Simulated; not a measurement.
# What other settings do to the phonons of B2IrRh (built on the sites of a database entry of BRh), part 2 of 2

Wanted: the effect of changed and faulty phonon settings on B2IrRh (built on the sites of a database entry of BRh).

DFT PBEsol, scalar-relativistic, plane waves, PAW.

So far, highest frequency on the path or at a solved wavevector (cm⁻¹): step 3 (response at finite wavevector) 677.

The structure was built from a prototype and need not be the compound's stable phase.

### Step 4. Test: fixed occupations

The change under test: fixed occupations. Fixed occupations suit insulators. Against the base run the input also has a 2×2×2 q mesh, a 16×16×12 k mesh and a cap on SCF iterations.

Input file input.yaml:

```yaml
crystal:
  lattice:
    - [3.411172528, 0.0, 0.0]
    - [-1.705586264, 2.954162066, 0.0]
    - [0.0, 0.0, 4.0318599559]
  atoms:
    - { symbol: B, position: [0.0, 0.0, 0.0057125957] }
    - { symbol: B, position: [0.0, 0.0, 0.4942874043] }
    - { symbol: Rh, position: [0.6666666667, 0.3333333333, 0.75] }
    - { symbol: Ir, position: [0.3333333333, 0.6666666667, 0.25] }
kpoints:
  mp_grid: { grid: [16, 16, 12] }
hamiltonian:
  xc: pbesol
scf:
  occupations: { method: fixed }
  max_iter: 80
output:
  eigenvalues: true
phonons:
  method: dfpt
  qmesh: [2, 2, 2]
  temperatures: { t_max: 1000, t_step: 50 }
  qpath:
    path:
      - [[0.0, 0.0, 0.0], [0.5, 0.0, 0.0], [0.33333333, 0.33333333, 0.0], [0.0, 0.0, 0.0], [0.0, 0.0, 0.5], [0.5, 0.0, 0.5], [0.33333333, 0.33333333, 0.5], [0.0, 0.0, 0.5]]
      - [[0.5, 0.0, 0.5], [0.5, 0.0, 0.0]]
      - [[0.33333333, 0.33333333, 0.5], [0.33333333, 0.33333333, 0.0]]
    npoints: 10
```

The run is started by

```sh
> dft run input.yaml --threads 8 --pin off --max-ram 14336MiB --backend cpu --events-out ev --progress --plain --runs-dir out
```

Numbers of over 12 decimals in the logs are rounded to 6 here.

What it wrote:

```text
Warning: phonons: the dynamical matrix that this run interpolates holds no multipole term above the dipole-dipole one, and a site of this crystal is no centre of inversion, so its interpolated transverse optical and acoustic branches and sound speeds can stay off near Gamma, and the density of states and the thermodynamics with them. What a run solves at a wave vector of phonons.qpoints, Gamma apart, where the deck admits one, is free of this, and under fd what a larger phonons.supercell samples
Engine: dft, x86_64-unknown-linux-gnu
Pseudopotentials: kind: paw
Pseudopotential: B, paw, valence charge 3, recommended cutoff 420 eV (normal), B.paw
Pseudopotential: Rh, paw, valence charge 17, recommended cutoff 420 eV (normal), Rh.paw
Pseudopotential: Ir, paw, valence charge 17, recommended cutoff 420 eV (normal), Ir.paw
Functional definition: PBEsol
  exchange = pbesol_x
  correlation = pbesol_c
Crystal: 4 atoms, lattice volume = 40.630 Å³
Basis set: ecut = 420 eV, 793 PW (Γ), exchange–correlation on 48×48×60 points (8 copies of the dense FFT grid, shifted against one another)
Bands: 24, of which v1, the nominal top of the filled ones, is band 20 counted from 1 (19 counted from 0)
Symmetry: 12 space group operations
k-points: 210 of 3072 (time reversal used)
Non-local potential: B, projectors of the file, l = 0: 2, l = 1: 2, l = 2: 1
Non-local potential: Rh, projectors of the file, l = 0: 3, l = 1: 2, l = 2: 2, l = 3: 1
Non-local potential: Ir, projectors of the file, l = 0: 3, l = 1: 2, l = 2: 2, l = 3: 1
PAW form: soft (Blöchl's): semilocal exchange-correlation on the pseudo side does not see the compensation charge
PAW frozen core: B, regenerated for the run's functional, and the local potential with it (the file was generated under x = pbe(κ = 0.804, μ = 0.219515), c = pbe(β = 0.066725))
PAW frozen core: Rh, regenerated for the run's functional, and the local potential with it (the file was generated under x = pbe(κ = 0.804, μ = 0.219515), c = pbe(β = 0.066725))
PAW frozen core: Ir, regenerated for the run's functional, and the local potential with it (the file was generated under x = pbe(κ = 0.804, μ = 0.219515), c = pbe(β = 0.066725))
PAW one-centre angular grid: B, 110 points (default); XC on 64 Gauss nodes
PAW one-centre angular grid: Rh, 590 points (default); XC on 64 Gauss nodes
PAW one-centre angular grid: Ir, 590 points (default); XC on 64 Gauss nodes
Initial density: superposition of atomic densities (neutral atoms: chi_scale 0, normalization atom), corrected by the library's trained network
Initial wavefunctions: pseudopotential atomic-orbital guess
Functional: x = pbesol(κ = 0.804, μ = 0.123457), c = pbesol(β = 0.046)
[...]
SCF 2 converged in 3 iterations: F = -18444.386178 eV  dr2 = 2.22e-11
NSCF: frozen V_eff on 826 k-points
NSCF: frozen V_eff on 826 k-points
[...]
WARN: response: filled and empty bands overlap between k-points by at least 1.526490 eV. The response is that of the bands as a fill by count takes them. With its lowest levels filled, this crystal is a metal, whose carriers screen fields and displacements
DFPT response loops at Γ: preconditioner auto → none (the input reference at scf.mixing.eps_inf says where Resta's filter doesn't serve); β = 0.50; Broyden in place of MSR1
phonons: the run's symmetry doesn't show that the Born effective charges vanish, and it interpolates frequencies without the dipole-dipole term. In a polar insulator or semiconductor they then lack LO-TO splitting, and the branches near Gamma, sound speeds, density of states, thermodynamics and thermal conductivity can be off. Where the input admits it, phonons.dielectric: true or phonons.non_analytic_term supplies t [...]
NSCF: frozen V_eff on 210 k-points
NSCF: frozen V_eff on 826 k-points
DFPT response loops at q = (0, 0, 0) (fractional): mixed as the last ones told, above
NSCF: frozen V_eff on 1652 k-points
DFPT response loops at q = (0, 0, -0.5) (fractional): mixed as the last ones told, above
NSCF: frozen V_eff on 1652 k-points
Step failed. What follows is not a result of the run: it is the report of the last solve that finished, which converged after 9 SCF iterations.
Free energy (F): -18444.386178 eV
Harris-Foulkes:  -18444.386178 eV  (|F-HF|=3.64e-12)
Internal energy: -18444.386178 eV  (E = F + TS)
E sigma→0 (E₀):  -18444.386178 eV
Fermi energy:    21.540526 eV
--- Per-component energies (eV) ---
  E_band       = -222.144189
  E_kinetic    = 1298.091028
  E_local      = -3160.565040  (includes V_loc(G=0)·N_el)
  E_nonlocal   = 455.693385
  E_hartree    = 1177.156206
  E_xc         = -553.084041
  E_vxc        = -656.565489  (∫ρ·V_xc dr)
  E_paw        = -12764.467047  (= ΣΔE_a)
  E_vpaw       = -513.111328  (= ΣTr[D̂ρ^β])
  E_aug_tail   = 0.000867  (compensation charges beyond the density's cutoff)
  E_ewald      = -4897.782443
  E_core_change = 0.570906  (= ΣΔE_core)
  E_smearing   = -0.000000  (= −TS)
  E_closure    = 0.000000  (closes the sum)
  Σ components = -18444.386178   (vs F -18444.386178, Δ=0.00e0)
--- Band table (eV; the first three rows and the last of 210) ---
  k-point 0: bands = [... 16 lower, 17.0062, 17.5988, 17.5988, 18.1268, 20.2513, 26.0723, 26.5898, 26.5898]
  k-point 1: bands = [... 16 lower, 16.7738, 18.0352, 18.0352, 18.1163, 20.5070, 26.0086, 26.5396, 26.5396]
  k-point 2: bands = [... 16 lower, 16.7883, 18.0775, 18.6282, 18.6282, 21.1704, 25.8425, 26.2887, 26.2887]
  k-point 209: bands = [... 16 lower, 18.0988, 18.1379, 18.2992, 18.4637, 21.7146, 21.8804, 22.0728, 23.8155]
End of that report.
Error: the response at this wavevector couples the highest filled band at k = (0.1875, 0.125, 0) (solve channel 0), 21.540526 eV, to an empty band under it a wavevector away, 21.435131 eV, and its solver takes only pairs whose filled levels lie under their empty ones. Fill the bands by a smearing (scf.occupations.method), at a wavevector that carries the k mesh onto itself
```

Elapsed: 78 s, on 8 threads of AMD EPYC 7B13 (Zen 3), shared host; peak memory 3.1 GiB.

The run ended with an error after its SCF cycle had converged; no result of it is taken.

The program's message: “the response at this wavevector couples the highest filled band at k = (0.1875, 0.125, 0) (solve channel 0), 21.540526 eV, to an empty band under it a wavevector away, 21.435131 eV, and its solver tak …”

The fault put into the input: fixed occupations on a metal.

### Step 5. Test: a typed displacement of 0.002 Å

The change under test: a typed displacement of 0.002 Å. A short step drowns in force noise and a long one picks up anharmonic terms. Against the base run the input also has finite displacements, to which this key belongs, in place of linear response, in the unit cell.

input.yaml, the sections that differ from step 4:

```yaml
kpoints:
  mp_grid: { grid: [15, 15, 12] }
scf:
  occupations: { method: methfessel_paxton, width: 0.2 }
phonons:
  method: fd
  supercell: [1, 1, 1]
  amplitude: 0.002
# crystal, hamiltonian, output: as in step 4
```

What it wrote:

```text
[...]
Crystal: 4 atoms, lattice volume = 40.630 Å³
Basis set: ecut = 420 eV, 793 PW (Γ), exchange–correlation on 48×48×54 points (8 copies of the dense FFT grid, shifted against one another)
Bands: 24, of which v1, the nominal top of the filled ones, is band 20 counted from 1 (19 counted from 0)
Symmetry: 12 space group operations
k-points: 189 of 2700 (time reversal used)
[...]
SCF iter   1: F=—  HF=-18444.460951 eV  |F-HF|=—  |Δ(HF+E_count)|=         —  Δρ=8.84e-3  dr2=2.91e-2  ethr=1.77e-3  ⟨swp⟩=5.2  Hψ=17661  notcnv=0
[...]
SCF iter   9: F=-18444.452933 eV  HF=-18444.452933 eV  |F-HF|=7.28e-12  |Δ(HF+E_count)|=  1.46e-11  S|Δr|=    0.00e0  Δρ=1.07e-7  dr2=5.20e-12  ethr=1.00e-12  ⟨swp⟩=4.0  Hψ=15182  notcnv=0
[...]
SCF 1 converged in 9 iterations: F = -18444.452933 eV  dr2 = 5.20e-12
[...]
Symmetry: 2 space group operations
k-points: 791 of 2700 (time reversal used)
[...]
SCF iter   7: F=-18444.452903 eV  HF=-18444.452903 eV  |F-HF|=1.82e-11  |Δ(HF+E_count)|=  1.09e-11  S|Δr|=    0.00e0  Δρ=4.11e-8  dr2=6.40e-13  ethr=1.00e-12  ⟨swp⟩=4.8  Hψ=70892  notcnv=0
SCF 2 converged in 7 iterations: F = -18444.452903 eV  dr2 = 6.40e-13
Symmetry: 6 space group operations
k-points: 284 of 2700 (time reversal used)
[...]
SCF iter   7: F=-18444.452897 eV  HF=-18444.452897 eV  |F-HF|=3.64e-12  |Δ(HF+E_count)|=    0.00e0  S|Δr|=    0.00e0  Δρ=1.04e-7  dr2=1.38e-12  ethr=1.00e-12  ⟨swp⟩=4.9  Hψ=26528  notcnv=0
SCF 3 converged in 7 iterations: F = -18444.452897 eV  dr2 = 1.38e-12
[...]
SCF iter   4: F=-18444.452897 eV  HF=-18444.452897 eV  |F-HF|=3.64e-12  |Δ(HF+E_count)|=    0.00e0  S|Δr|=    0.00e0  Δρ=1.01e-7  dr2=3.43e-12  ethr=1.00e-12  ⟨swp⟩=5.0  Hψ=28054  notcnv=0
SCF 4 converged in 4 iterations: F = -18444.452897 eV  dr2 = 3.43e-12
[...]
SCF iter   7: F=-18444.452910 eV  HF=-18444.452910 eV  |F-HF|=3.64e-12  |Δ(HF+E_count)|=  3.64e-12  S|Δr|=    0.00e0  Δρ=1.16e-7  dr2=1.95e-12  ethr=1.00e-12  ⟨swp⟩=5.0  Hψ=77255  notcnv=0
SCF 5 converged in 7 iterations: F = -18444.452910 eV  dr2 = 1.95e-12
[...]
SCF iter   8: F=-18444.452899 eV  HF=-18444.452899 eV  |F-HF|=0.00e0  |Δ(HF+E_count)|=  7.28e-12  S|Δr|=    0.00e0  Δρ=1.51e-8  dr2=1.17e-13  ethr=1.00e-12  ⟨swp⟩=5.0  Hψ=27608  notcnv=0
SCF 6 converged in 8 iterations: F = -18444.452899 eV  dr2 = 1.17e-13
[...]
SCF iter   5: F=-18444.452899 eV  HF=-18444.452899 eV  |F-HF|=0.00e0  |Δ(HF+E_count)|=  3.64e-12  S|Δr|=    0.00e0  Δρ=2.18e-8  dr2=3.58e-13  ethr=1.00e-12  ⟨swp⟩=5.0  Hψ=25352  notcnv=0
SCF 7 converged in 5 iterations: F = -18444.452899 eV  dr2 = 3.58e-13
k-points: 728 of 2700 (time reversal used)
[...]
SCF iter   7: F=-18444.452915 eV  HF=-18444.452915 eV  |F-HF|=3.64e-12  |Δ(HF+E_count)|=  3.64e-12  S|Δr|=    0.00e0  Δρ=1.14e-7  dr2=2.32e-12  ethr=1.00e-12  ⟨swp⟩=5.0  Hψ=71536  notcnv=0
SCF 8 converged in 7 iterations: F = -18444.452915 eV  dr2 = 2.32e-12
[...]
SCF iter   4: F=-18444.452916 eV  HF=-18444.452916 eV  |F-HF|=3.64e-12  |Δ(HF+E_count)|=  3.64e-12  S|Δr|=    0.00e0  Δρ=9.29e-8  dr2=1.12e-12  ethr=1.00e-12  ⟨swp⟩=5.0  Hψ=70506  notcnv=0
SCF 9 converged in 4 iterations: F = -18444.452916 eV  dr2 = 1.12e-12
SCF converged after 9 iterations
[...]
Free energy (F): -18444.452933 eV
[...]
Internal energy: -18444.451389 eV  (E = F + TS)
E sigma→0 (E₀):  -18444.452547 eV
Entropy (-TS):   -0.001544 eV (-0.386 meV/atom)
Fermi energy:    20.574690 eV
[...]
--- Forces (eV/Å), atoms counted from 1 ---
  atom   1  B      0.00000000    -0.00000000    -0.00058283
  atom   2  B      0.00000000    -0.00000000     0.00058283
  atom   3  Rh     0.00000000    -0.00000000     0.00000000
  atom   4  Ir     0.00000000     0.00000000     0.00000000
  max |Σ_I F_I| component: 2.78e-17 eV/Å
--- Band table (eV; the first three rows and the last of 189) ---
  k-point 0: bands = [... 16 lower, 17.0183, 17.6079, 17.6079, 18.1362, 20.2508, 26.0711, 26.5928, 26.5928]
  k-point 1: bands = [... 16 lower, 16.7708, 18.0459, 18.0459, 18.1257, 20.5057, 26.0073, 26.5425, 26.5425]
  k-point 2: bands = [... 16 lower, 16.8025, 18.0870, 18.6405, 18.6405, 21.1675, 25.8407, 26.2880, 26.2880]
  k-point 188: bands = [... 16 lower, 18.0648, 18.1256, 18.3567, 18.5222, 21.6692, 21.9048, 21.9939, 23.8041]
--- Phonons: 8 displaced members + reference (amplitude 0.002 Å, Σ member SCF iterations 49) ---
  symmetry images taken by strict's conditions (phonons.symmetry_images: auto; settled by no image being taken that strict refuses)
  ASR residual: 2.069e-4 → 0.000e0 eV/Å²; symmetrization residual: 1.107e-4 eV/Å²
  largest component of a force at the reference: 5.8e-4 eV/Å
  ASR residual per site (eV/Å²): 1.89e-4 1.89e-4 2.07e-4 1.88e-4
[...]
```

Run time: 31 s. Hardware: 8 threads; peak memory 1.1 GiB.

Numbers from this step:

```
sum-rule residual before enforcement : 2.07e-4 eV/Å²
```

Patterns of degenerate modes are one choice out of their space. The modes at Γ (shares of kinetic energy by element, %):

| mode | frequency (cm⁻¹) | symmetry | B % | Rh % | Ir % |
| --- | --- | --- | --- | --- | --- |
| 1 | 0.0 | acoustic | 7 | 32 | 61 |
| 2 | 0.0 | acoustic | 7 | 32 | 61 |
| 3 | 0.0 | acoustic | 7 | 32 | 61 |
| 4 | 186.8 | E' | 0 | 64 | 36 |
| 5 | 186.8 | E' | 0 | 64 | 36 |
| 6 | 254.9 | A2'' | 6 | 55 | 39 |
| 7 | 274.2 | A2'' | 87 | 13 | 0 |
| 8 | 443.8 | E'' | 100 | 0 | 0 |
| 9 | 443.8 | E'' | 100 | 0 | 0 |
| 10 | 495.6 | E' | 93 | 3 | 4 |
| 11 | 495.6 | E' | 93 | 3 | 4 |
| 12 | 623.7 | A1' | 100 | 0 | 0 |

With finite displacements and a typed displacement of 0.002 Å in place of linear response, the modes at Γ move by less than 0.1 cm⁻¹.

### Step 6. Results

* highest optical mode at the zone centre (no LO-TO term), base: 624 cm⁻¹
* lowest optical zone-centre mode, base: 187 cm⁻¹
* highest optical mode at the zone centre (no LO-TO term), a typed displacement of 0.002 Å: 624 cm⁻¹
* lowest optical zone-centre mode, a typed displacement of 0.002 Å: 187 cm⁻¹

With fixed occupations the run ended with an error: fixed occupations on a metal. With finite displacements and a typed displacement of 0.002 Å in place of linear response, the modes at Γ move by less than 0.1 cm⁻¹. With no gap, or one that is small against the smearing, the frequencies hang on the k mesh and the smearing, most of all near Kohn anomalies. Spin-orbit coupling is left out, which can matter for the heavy elements here. The starting cell was built on a prototype and not taken from a measurement, so the phase need not exist. These are harmonic frequencies at zero temperature: anharmonic shifts, linewidths and thermal expansion are left out.

[Logs are printed without paths, hosts, clocks, repeated set-up lines and the standing remarks that a program may print on its own settings, such as how far it seeks lower states.]

[Hosts, paths, dates, database ids (printed as entryN), source tags and the programs' standing remarks are cut or masked in the printed files.]
